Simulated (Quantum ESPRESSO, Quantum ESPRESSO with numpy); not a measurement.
# Na3TeBr (invented, antiperovskite type): band edges, effective masses and transport, part 6 of 6

How do electrons and holes move in Na3TeBr (invented, antiperovskite type)? Find the band edges, their curvature and the transport coefficients against doping.

Quantum ESPRESSO 7.5; DFT PBE, scalar-relativistic, plane waves, GBRV ultrasoft pseudopotentials.

So far. Step 6 (Bands along a path): On this path the gap is direct, 2.41 eV, with the valence top at Γ and the conduction bottom at Γ. Step 7 (Effective masses): The refined gap is 2.408 eV, within a few meV of the value on the ground-state mesh. The valence top is threefold here, which spin–orbit coupling would split.

### 8. Boltzmann transport at constant relaxation time

The bands are interpolated by star functions and summed on a fine mesh. With rigid bands and one relaxation time τ, the Seebeck coefficient is free of τ and the conductivities scale with it.

This step: DFT PBE, scalar-relativistic, plane waves, GBRV ultrasoft pseudopotentials (Quantum ESPRESSO with numpy post-processing).

Numbers from this step:

```
hole density-of-states mass at 300 K     : 6.71 m_e, all valleys
electron density-of-states mass at 300 K : 0.334 m_e, all valleys; rough where light
gap used                                 : 2.408 eV
```

Rigid bands, constant relaxation time; rows that the mesh does not resolve are left out; x, y and z agree. Transport, by row, the first 40 of 46 rows:

```
T (K)  doping (cm^-3, + holes)  mu - E_VBM (eV)  S x (uV/K)  sigma/tau x (1/(Ω m s))  kappa_e/tau x (W/(m K s))  S² sigma/tau x (W/(m K² s))  R_H, B along z (cm³/C)  Lorenz number (1e-8 V²/K²)  conductivity mass (m_e)  minority/majority carriers  mean S with tau ~ 1/DOS (uV/K)
  300                 -1.00e21            3.253       -11.3                  4.87e19                    3.58e14                       6.27e9                -0.00623                        2.45                    0.579                    1.00e-55                             2.6
  300                 -3.00e20            2.843       -23.5                  1.99e19                    1.44e14                      1.10e10                 -0.0208                        2.41                    0.424                    2.50e-48                            -9.9
  300                 -1.00e20            2.628       -47.4                  7.53e18                    5.24e13                      1.69e10                 -0.0622                        2.32                    0.374                    3.10e-44                           -27.6
  300                 -3.00e19            2.505         -98                  2.39e18                    1.55e13                      2.29e10                  -0.208                        2.16                    0.354                    1.20e-41                           -69.9
  300                 -3.00e18            2.401      -260.7                  2.46e17                    1.41e12                      1.67e10                   -2.08                         1.9                    0.343                    6.80e-39                          -220.5
  300                 -1.00e18            2.369        -352                  8.25e16                    4.63e11                      1.02e10                   -6.24                        1.87                    0.342                    7.10e-38                          -310.2
  300                 -1.00e17            2.308      -548.9                  8.26e15                    4.60e10                       2.49e9                   -62.4                        1.85                    0.341                    7.50e-36                          -506.3
  300                  1.00e17           0.2167       953.6                  7.75e14                     4.72e9                       7.05e8                    95.8                        2.03                     3.64                    7.60e-36                           870.9
  300                  1.00e18           0.1571       755.3                  7.75e15                    4.72e10                       4.42e9                    9.58                        2.03                     3.64                    7.60e-38                           672.5
  300                  3.00e18           0.1287       660.6                  2.32e16                    1.41e11                      1.01e10                    3.19                        2.03                     3.64                    8.40e-39                           577.9
  300                  1.00e19           0.0975       557.1                  7.75e16                    4.71e11                      2.40e10                   0.957                        2.03                     3.64                    7.50e-40                           474.4
  300                  3.00e19           0.0687       463.1                  2.32e17                    1.41e12                      4.98e10                   0.319                        2.03                     3.64                    8.20e-41                           380.5
  300                  1.00e20           0.0364       361.6                  7.69e17                    4.69e12                      1.01e11                  0.0949                        2.03                     3.66                    7.10e-42                           279.2
  300                  3.00e20           0.0048       272.8                  2.28e18                    1.39e13                      1.69e11                   0.031                        2.03                     3.72                    7.00e-43                           191.1
  300                  1.00e21          -0.0361       186.3                  7.28e18                    4.37e13                      2.53e11                 0.00852                           2                     3.87                    4.30e-44                           107.3
  600                 -1.00e21            3.247       -23.1                  4.85e19                    7.05e14                      2.60e10                -0.00624                        2.42                    0.581                    8.80e-28                             2.8
  600                 -3.00e20            2.837       -47.2                  1.97e19                    2.73e14                      4.38e10                 -0.0209                        2.31                     0.43                    8.20e-24                           -20.6
  600                 -1.00e20            2.618       -90.9                  7.38e18                    9.52e13                      6.09e10                 -0.0625                        2.15                    0.382                    1.70e-21                           -56.3
  600                 -3.00e19            2.482      -165.9                  2.33e18                    2.75e13                      6.40e10                  -0.208                        1.97                    0.363                    7.80e-20                          -125.1
  600                 -1.00e19            2.402        -250                  7.88e17                    8.92e12                      4.93e10                  -0.625                        1.89                    0.358                    1.10e-18                          -205.9
  600                 -3.00e18            2.331      -349.7                  2.38e17                    2.64e12                      2.91e10                   -2.08                        1.85                    0.355                    1.50e-17                          -304.1
  600                 -1.00e18            2.272      -443.2                  7.94e16                    8.78e11                      1.56e10                   -6.25                        1.84                    0.355                    1.40e-16                          -397.1
  600                 -1.00e17            2.152        -641                  7.95e15                    8.76e10                       3.27e9                   -62.5                        1.84                    0.354                    1.40e-14                          -594.7
  600                  1.00e17           0.5025        1049                  6.22e14                     5.08e9                       6.85e8                    74.7                        1.36                     4.53                    1.40e-14                           992.9
  600                  1.00e18           0.3834       850.9                  6.22e15                    5.08e10                       4.50e9                    7.47                        1.36                     4.53                    1.40e-16                           794.5
  600                  3.00e18           0.3266       756.2                  1.87e16                    1.52e11                      1.07e10                    2.49                        1.36                     4.53                    1.60e-17                           699.8
  600                  1.00e19           0.2643       652.5                  6.22e16                    5.08e11                      2.65e10                   0.746                        1.36                     4.53                    1.40e-18                           596.2
  600                  3.00e19           0.2073       557.9                  1.86e17                    1.52e12                      5.80e10                   0.248                        1.36                     4.54                    1.60e-19                           501.8
  600                  1.00e20           0.1445       454.5                  6.20e17                    5.05e12                      1.28e11                  0.0741                        1.36                     4.55                    1.40e-20                           399.2
  600                  3.00e20           0.0861       360.9                  1.84e18                    1.50e13                      2.40e11                  0.0243                        1.36                     4.58                    1.50e-21                           307.6
  600                  1.00e21           0.0185       260.1                  6.00e18                    4.86e13                      4.06e11                 0.00691                        1.35                      4.7                    1.20e-22                           214.2
  900                 -3.00e20            2.826       -69.7                  1.93e19                    3.82e14                      9.37e10                  -0.021                         2.2                    0.439                    1.70e-15                           -32.6
  900                 -1.00e20            2.599      -127.2                  7.18e18                    1.31e14                      1.16e11                 -0.0628                        2.02                    0.393                    9.30e-14                           -84.1
  900                 -3.00e19            2.445      -212.8                  2.25e18                    3.82e13                      1.02e11                  -0.209                        1.89                    0.376                    2.30e-12                          -165.6
  900                 -1.00e19            2.341      -301.4                  7.61e17                    1.26e13                      6.91e10                  -0.627                        1.84                     0.37                    2.60e-11                          -252.6
  900                 -3.00e18            2.241      -402.9                  2.29e17                    3.75e12                      3.72e10                   -2.09                        1.82                    0.369                    3.10e-10                          -353.4
  900                 -1.00e18            2.154      -496.9                  7.66e16                    1.25e12                      1.89e10                   -6.27                        1.81                    0.368                     2.90e-9                          -447.2
  900                 -1.00e17            1.974        -695                  7.66e15                    1.25e11                       3.70e9                   -62.7                        1.81                    0.368                     2.90e-7                          -645.2
  900                  1.00e17           0.8077        1085                  5.30e14                     5.04e9                       6.23e8                      61                        1.06                     5.32                     2.90e-7                            1063
  900                  1.00e18           0.6291       886.3                  5.30e15                    5.02e10                       4.16e9                     6.1                        1.05                     5.32                     2.90e-9                           866.1
```

Mean of the diagonal. Table of Seebeck coefficient by p-type doping:

```
p-type doping (cm^-3)  300 K (μV/K)  600 K (μV/K)  900 K (μV/K)
               1.0e17           954          1049          1085
               1.0e18           755           851           886
               3.0e18           661           756           792
               1.0e19           557           652           688
               3.0e19           463           558           593
               1.0e20           362           454           490
               3.0e20           273           361           395
               1.0e21           186           260           292
```

The density of states has structure finer than the step of the table below, so its rows give means over 0.2 eV, whole bins alone (the curve runs from -1.5 to 3.9 eV). Peaks (eV: height): -0.98: 13.8, -0.62: 13.7, -0.14: 25.2.

Table of density of states by energy, zero at the valence-band maximum; means over each step:

```
energy (eV)  density of states (states/eV/cell)
       -1.4                                   0
       -1.2                                2.18
       -1.0                                11.2
       -0.8                                6.57
       -0.6                                11.0
       -0.4                                8.75
       -0.2                                17.3
        0.0                                2.97
        0.2                                   0
        0.4                                   0
        0.6                                   0
        0.8                                   0
        1.0                                   0
        1.2                                   0
        1.4                                   0
        1.6                                   0
        1.8                                   0
        2.0                                   0
        2.2                                   0
        2.4                              0.0250
        2.6                               0.128
        2.8                               0.210
        3.0                               0.310
        3.2                               0.430
        3.4                               0.597
        3.6                               0.782
        3.8                                1.06
```

Settings: bands on 8×8×8 points, 274 star functions (5 a point), sums on 55×55×55; no shift of the gap.

The thermal density-of-states mass of electrons, 0.33 mₑ, agrees with 0.32 mₑ from the curvature and the valley count.

### 9. Outcome

```
gap                                                      : 2.408 eV, direct
valence-band maximum                                     : Γ
conduction-band minimum                                  : Γ
electron masses (mₑ)                                     : 0.318, 0.318, 0.318
hole masses along [100], from the top branch down (mₑ)   : 3.06, 3.06, 0.468
hole masses along [111], from the top branch down (mₑ)   : 3.68, 3.68, 0.445
Seebeck coefficient at 300 K, p-type 1e19 cm⁻³ (x, y, z) : 557, 557, 557 µV/K
```

Na3TeBr (invented, antiperovskite type) has a direct gap of 2.41 eV at this level, from Γ to Γ, with conductivity masses of 0.32 mₑ (from the curvature) for electrons and 3.6 mₑ (thermal average) for holes. The conduction valley is nearly isotropic. The valence top is 3-fold degenerate, so holes have several branches whose masses depend on direction. Spin–orbit coupling, left out here, would split a branch off, which lowers the hole density of states and the p-type Seebeck coefficient. At 1e20 cm⁻³ and 300 K the power factor over τ is larger for holes, by a factor of 6.0; equal relaxation times are assumed, which favours heavy bands. Between 1e17 and 1e18 cm⁻³ the Seebeck coefficient of holes falls by 198 µV/K, the (k/e) ln 10 = 198 µV/K a decade of a non-degenerate gas. Semilocal functionals usually give gaps that are too small, and light masses that are too light along with them. Spin–orbit coupling is left out, which can shift and split bands of the heavier elements. The structure was built on a prototype and is not known to exist; its stability against other structures was not tested. A zone-centre mode is imaginary: this structure is unstable and would distort.

Wall times in the study that this comes from, which may hold more runs than are used here (Quantum ESPRESSO's pw.x, PBE, Na3TeBr, 5 atoms, cutoff 45 Ry), all on 4 MPI ranks of Arm Neoverse N1, shared host:

| run | k-mesh | dense mesh | runs | wall time |
| --- | --- | --- | --- | --- |
| SCF | 4×4×4 | – | 2 | 31 to 33 s each |
| cell relaxation | 4×4×4 | – | 1 | 7.1 min |
| states at fixed density | 8×8×8 | 8×8×8 | 1 | 32 s |
| bands at fixed density | – | – | 2 | 47 s to 2 min each |

Each time is that of one step. Some steps read the files of earlier runs, which need not all be listed here.

[Launcher and loader lines and one remark on files are left out of these logs.]

[Logs are printed without paths, hosts, clocks, repeated set-up lines and the standing remarks that a program may print on its own settings, such as how far it seeks lower states.]

[Hosts, paths, dates, database ids (printed as entryN), source tags and the programs' standing remarks are cut or masked in the printed files.]
